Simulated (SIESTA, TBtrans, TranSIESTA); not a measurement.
# 1 layer of hexagonal BN between Cu(111) leads, 2.1 Å off each face: electron transport, first of a series, part 2 of 2

How does the conductance change along a series of junctions, the first being 1 layer of hexagonal BN between Cu(111) leads, 2.1 Å off each face? The current runs along the third cell vector; the first and last atoms are layers of the leads.

SIESTA 5.4.2, TranSIESTA 5.4.2 and TBtrans 5.4.2; PBE, numerical atomic orbitals (DZP), PseudoDojo norm-conserving files converted to PSML; Green functions with half-infinite leads (the session's first sound run).

So far, conductance (G₀): step 4 (T(E) at 0 V, 15 atoms, case layers 1) 0.285; step 6 (16 atoms, case layers 2) 0.0244; step 8 (19 atoms, case layers 3) 9.4e-4.

In doubt: a PseudoDojo file used here is known to give poor structures and forces (steps 4, 6, 8, 10, 11, 12), which bears on pressures, cells, forces and phonons.

### 10. T(E) at 0 V, 20 atoms, case layers 4

This step: PBE, numerical atomic orbitals (DZP), PseudoDojo norm-conserving files converted to PSML; open system by non-equilibrium Green functions (TBtrans 5.4.2).

The input, TBT.fdf:

```
TS.Voltage 0 eV
%block TBT.k
  20 0 0 0.0
  0 20 0 0.0
  0 0 1 0.0
%endblock TBT.k
%block TBT.Contour.line
  from -1.02 eV to 1.02 eV
  delta 0.04 eV
  method mid-rule
%endblock TBT.Contour.line
TBT.T.Bulk true
TBT.DOS.Gf true
TBT.T.Eig 0
TBT.Elecs.Eta 0.0001 eV
%include DEV.fdf
```

Command:

```sh
$ OMP_NUM_THREADS=1 mpirun -n 4 tbtrans TBT.fdf > s3.tbt0.out
```

Run time: 65 s. Hardware: 4 MPI ranks of Arm Neoverse V1, shared host; peak memory 0.2 GiB.

One spin. Table of transmission by energy, zero at the Fermi level:

energy (eV), log10 transmission and a bar from the least value:
```
   -1.000       -4.6 
   -0.960       -4.6 
   -0.880       -4.5 #
   -0.840       -4.5 
   -0.800       -4.5 
   -0.720       -4.3 ##
   -0.680       -4.3 ##
   -0.640       -4.4 ##
   -0.560       -4.4 ##
   -0.520       -4.4 ##
   -0.440       -4.3 ###
   -0.400       -4.3 ###
   -0.360       -4.3 ##
   -0.280       -4.3 ###
   -0.240       -4.2 ###
   -0.200       -4.2 ###
   -0.120       -4.2 ###
   -0.080       -4.2 ###
   -0.040       -4.1 ####
    0.000       -4.1 #####
    0.040       -4.0 #####
    0.080       -4.0 #####
    0.120       -4.0 #####
    0.200       -4.0 #####
    0.240       -4.0 #####
    0.280       -4.0 ######
    0.360       -4.0 ######
    0.400       -4.0 ######
    0.440       -3.9 ######
    0.520       -3.9 #######
    0.560       -3.8 #######
    0.600       -2.2 ######################
    0.640       -2.5 ####################
    0.680       -2.9 ################
    0.720       -2.9 ###############
    0.800       -2.6 ##################
    0.840       -2.3 #####################
    0.880       -2.0 #######################
    0.960       -1.5 ############################
    1.000       -1.3 ##############################
```

The conductance is 8.5e-5 G0, 3.0e-4 times that of the case layers 1. The thermopower is negative, since T(E) rises through the Fermi level. Per area that is a resistance of 8.76 Ω µm².

### 11. The junction at zero bias, 23 atoms, case layers 5

This step: PBE, numerical atomic orbitals (DZP), PseudoDojo norm-conserving files converted to PSML; open system by non-equilibrium Green functions (TranSIESTA 5.4.2).

System of this step: 5 layers of hexagonal BN between Cu(111) leads, 2.1 Å off each face. The cell holds 23 atoms: 13 Cu, 5 B and 5 N. Its edges and angles: a = 2.574 Å, b = 2.574 Å, c = 42.739 Å, α = 90.0°, β = 90.0°, γ = 60.0°. Regions: left electrode layer, 3 atoms (3 Cu); scattering region, 17 atoms (7 Cu, 5 B and 5 N); right electrode layer, 3 atoms (3 Cu). The structure's axis is c.

Changed here: layers 5.

The input, DEV.fdf:

```
SystemLabel DEV
NumberOfAtoms 23
NumberOfSpecies 3
%block ChemicalSpeciesLabel
  1 29 Cu
  2 5 B
  3 7 N
%endblock ChemicalSpeciesLabel
LatticeConstant 1.0 Ang
%block LatticeVectors
  2.573869 0.000000 0.000000
  1.286934 2.229036 0.000000
  0.000000 0.000000 42.738660
%endblock LatticeVectors
AtomicCoordinatesFormat Ang
%block AtomicCoordinatesAndAtomicSpecies
  0.000000 0.000000 1.050777 1
  1.286934 0.743012 3.152332 1
  2.573869 1.486024 5.253887 1
  0.000000 0.000000 7.355442 1
  1.286934 0.743012 9.456997 1
  2.573869 1.486024 11.558552 1
  2.573869 1.486024 13.658552 2
  0.000000 0.000000 13.658552 3
  0.000000 0.000000 16.988552 2
  2.573869 1.486024 16.988552 3
  2.573869 1.486024 20.318552 2
  0.000000 0.000000 20.318552 3
  0.000000 0.000000 23.648552 2
  2.573869 1.486024 23.648552 3
  2.573869 1.486024 26.978552 2
  0.000000 0.000000 26.978552 3
  2.573869 1.486024 29.078552 1
  0.000000 0.000000 31.180107 1
  1.286934 0.743012 33.281662 1
  2.573869 1.486024 35.383217 1
  0.000000 0.000000 37.484772 1
  1.286934 0.743012 39.586327 1
  2.573869 1.486024 41.687882 1
%endblock AtomicCoordinatesAndAtomicSpecies
XC.Functional GGA
XC.Authors PBE
PAO.BasisSize DZP
PAO.EnergyShift 0.01 Ry
PAO.SplitNorm 0.15
Mesh.Cutoff 300 Ry
ElectronicTemperature 300 K
Spin non-polarized
MaxSCFIterations 200
SCF.MustConverge true
SCF.DM.Tolerance 0.002
SCF.H.Tolerance 0.03 eV
TS.SCF.DM.Tolerance 0.0001
TS.SCF.H.Tolerance 2.205e-04 Ry
SCF.Mixer.Method Pulay
SCF.Mixer.Weight 0.05
SCF.Mixer.History 10
WriteMullikenPop 1
%block kgrid.MonkhorstPack
  10 0 0 0.0
  0 10 0 0.0
  0 0 2 0.0
%endblock kgrid.MonkhorstPack
%block TS.Elecs
  Left
  Right
%endblock TS.Elecs
%block TS.Elec.Left
  HS ELEC.TSHS
  DM-init bulk
  chemical-potential Left
  semi-inf-direction -A3
  electrode-position 1
  bulk true
  Eta 0.0001 eV
  Out-of-core true
  tbt.Out-of-core false
%endblock TS.Elec.Left
%block TS.Elec.Right
  HS ELEC.TSHS
  DM-init bulk
  chemical-potential Right
  semi-inf-direction +A3
  electrode-position end -1
  bulk true
  Eta 0.0001 eV
  Out-of-core true
  tbt.Out-of-core false
%endblock TS.Elec.Right
%block TS.ChemPots
  Left
  Right
%endblock TS.ChemPots
%block TS.ChemPot.Left
  mu V/2
  contour.eq
    begin
      C-Left
      T-Left
    end
%endblock TS.ChemPot.Left
%block TS.Contour.C-Left
  part circle
  from -130.0 eV + V/2 to -10 kT + V/2
  points 40
  method g-legendre
%endblock TS.Contour.C-Left
%block TS.Contour.T-Left
  part tail
  from prev to inf
  points 10
  method g-fermi
%endblock TS.Contour.T-Left
%block TS.ChemPot.Right
  mu -V/2
  contour.eq
    begin
      C-Right
      T-Right
    end
%endblock TS.ChemPot.Right
%block TS.Contour.C-Right
  part circle
  from -130.0 eV - V/2 to -10 kT - V/2
  points 40
  method g-legendre
%endblock TS.Contour.C-Right
%block TS.Contour.T-Right
  part tail
  from prev to inf
  points 10
  method g-fermi
%endblock TS.Contour.T-Right
TS.Elecs.Neglect.Principal true
TS.Contours.Eq.Pole 2.5 eV
%block TS.Contours.nEq
  neq
%endblock TS.Contours.nEq
%block TS.Contour.nEq.neq
  part line
  from -|V|/2 - 5 kT to |V|/2 + 5 kT
  delta 0.02 eV
  method mid-rule
%endblock TS.Contour.nEq.neq
Diag.ParallelOverK true
SaveElectrostaticPotential true
DM.UseSaveDM true
SolutionMethod transiesta
TS.Voltage 0 eV
TS.SCF.dQ.Converge false
TS.Contours.nEq.Eta 0.005 eV
```

Command:

```sh
$ OMP_NUM_THREADS=1 mpirun -n 4 siesta DEV.fdf > s4.scf0.out
```

It took 8.1 min on 4 MPI ranks; peak memory 1 GiB.

The open region is not held to a fixed charge; it ends 0.0032 electron under neutrality, which is small. The largest force on an atom between the electrode layers and over 3 Å from them is 1.9 eV/Å, so this geometry lies well off its minimum at this level.

### 12. Transmission at zero bias, 23 atoms, case layers 5

This step: PBE, numerical atomic orbitals (DZP), PseudoDojo norm-conserving files converted to PSML; open system by non-equilibrium Green functions (TBtrans 5.4.2).

TBT.fdf is that of step 10.

Command:

```sh
$ OMP_NUM_THREADS=1 mpirun -n 4 tbtrans TBT.fdf > s4.tbt0.out
```

It took 68 s on 4 MPI ranks; peak memory 0.21 GiB.

One spin. Table of transmission by energy, zero at the Fermi level:

energy (eV), log10 transmission and a bar from the least value:
```
   -1.000       -5.9 
   -0.960       -5.9 
   -0.880       -5.9 
   -0.840       -5.9 
   -0.800       -5.9 
   -0.720       -5.9 
   -0.680       -5.9 
   -0.640       -5.9 
   -0.560       -5.9 
   -0.520       -5.8 
   -0.440       -5.8 
   -0.400       -5.8 
   -0.360       -5.8 
   -0.280       -5.8 #
   -0.240       -5.7 #
   -0.200       -5.7 #
   -0.120       -5.6 ##
   -0.080       -5.5 ###
   -0.040       -5.3 ####
    0.000       -5.2 #####
    0.040       -5.0 ######
    0.080       -4.9 ######
    0.120       -4.9 #######
    0.200       -4.9 #######
    0.240       -4.9 #######
    0.280       -4.9 #######
    0.360       -4.9 #######
    0.400       -4.9 #######
    0.440       -4.9 #######
    0.520       -4.8 #######
    0.560       -4.8 #######
    0.640       -3.6 ################
    0.680       -3.9 #############
    0.720       -3.9 ##############
    0.800       -3.0 ####################
    0.840       -2.2 #########################
    0.880       -2.1 ##########################
    0.920       -1.5 ##############################
    0.960       -1.5 ##############################
    1.000       -1.7 ############################
```

The conductance is 6.8e-6 G0, 2.4e-5 times that of the case layers 1. The thermopower is negative, since T(E) rises through the Fermi level. By hand: Mott's formula S = −(π²k²T/3e) d ln T/dE has the factor 7.33 µV/K × eV at 300 K; T(−0.05 eV) = 4.30e-6 and T(+0.05 eV) = 9.60e-6 give a slope of 8.02 per eV and S ≈ -58.8 µV/K, against -52.0 from the full integral. Per area that is a resistance of 109 Ω µm².

### 13. Comparing the runs

Results by setting:

```tsv
case	conductance (G₀)
layers 1	0.2852
layers 2	0.02437
layers 3	9.39e-4
layers 4	8.45e-5
layers 5	6.79e-6
```

The runs together. Transmission against energy, zero at the Fermi level:

```tsv
energy (eV)	layers 1	layers 2	layers 3	layers 4	layers 5
-1.000	0.308	0.0189	6.6e-4	2.7e-5	1.3e-6
-0.920	0.326	0.0212	7.0e-4	3.1e-5	1.3e-6
-0.880	0.344	0.0339	8.0e-4	3.1e-5	1.4e-6
-0.800	0.320	0.0189	6.7e-4	3.0e-5	1.4e-6
-0.680	0.300	0.0194	7.1e-4	4.5e-5	1.4e-6
-0.600	0.289	0.0180	7.2e-4	4.1e-5	1.4e-6
-0.520	0.281	0.0172	7.2e-4	4.0e-5	1.4e-6
-0.400	0.275	0.0207	8.3e-4	5.1e-5	1.5e-6
-0.280	0.301	0.0230	9.0e-4	5.5e-5	1.7e-6
-0.240	0.301	0.0238	9.1e-4	5.8e-5	1.8e-6
-0.200	0.294	0.0230	9.1e-4	5.8e-5	2.0e-6
-0.120	0.288	0.0219	8.9e-4	6.0e-5	2.7e-6
0.000	0.285	0.0243	9.9e-4	8.8e-5	6.5e-6
0.120	0.283	0.0290	6.8e-4	9.4e-5	1.3e-5
0.200	0.281	0.0349	6.6e-4	1.0e-4	1.3e-5
0.280	0.281	0.0437	0.00103	1.1e-4	1.2e-5
0.400	0.284	0.0634	0.00225	1.1e-4	1.2e-5
0.520	0.305	0.0935	0.00478	1.4e-4	1.5e-5
0.600	0.341	0.131	0.0145	0.00663	4.7e-4
0.680	0.371	0.157	0.0105	0.00138	1.2e-4
0.800	0.375	0.196	0.0165	0.00267	0.00109
0.920	0.376	0.194	0.0238	0.0188	0.0346
1.000	0.382	0.192	0.0309	0.0466	0.0197
```

### 14. The series

This step: conductance over a series of junctions (SIESTA post-processed).

The members are gathered to read the trend.

The conductance by layers:

```tsv
layers	conductance (G0 = 2e²/h, a cell)
1.00	0.285
2.00	0.0244
3.00	9.4e-4
4.00	8.5e-5
5.00	6.8e-6
```

### 15. What came out

```
conductance, layers 1 : 0.285 G₀
conductance, layers 5 : 6.8e-6 G₀
```

In words: The conductance goes from 0.285 to 6.8e-6 G0 as the number of layers goes from 1 to 5, falling at every step. Past the first member it decays as exp(−βx) with β = 2.70 per layer, though the points scatter about that line. By hand from the second and last members: ln(0.0244 / 6.8e-6) / (5 − 2) = 2.73. In the case layers 1 the junction passes 36 % of what the lead's channels allow. The geometry stands as built, unrelaxed; at zero bias the first case bears forces up to 1.8 eV/Å on atoms away from the electrode layers. In the case layers 3 T(E) doesn't run one way near the Fermi level; it lies from 8.4e-4 to 9.9e-4 within 0.08 eV. The transverse mesh and the energy step were not refined, so the conductance is not shown to be converged. TranSIESTA warns that the electrodes have fewer than the 20 k-points along the current that it recommends. The spacings between layers are typed values. Of the session's 19 records, 7 are not shown: repeated electrode runs and relaxations, cycles of the same form as earlier ones, some side tests of settings, or summaries that rest on unsound runs.

[Logs are printed without paths, hosts, clocks, repeated set-up lines and the standing remarks that a program may print on its own settings, such as how far it seeks lower states.]

[Hosts, paths, dates, database ids (printed as entryN), source tags and the programs' standing remarks are cut or masked in the printed files.]
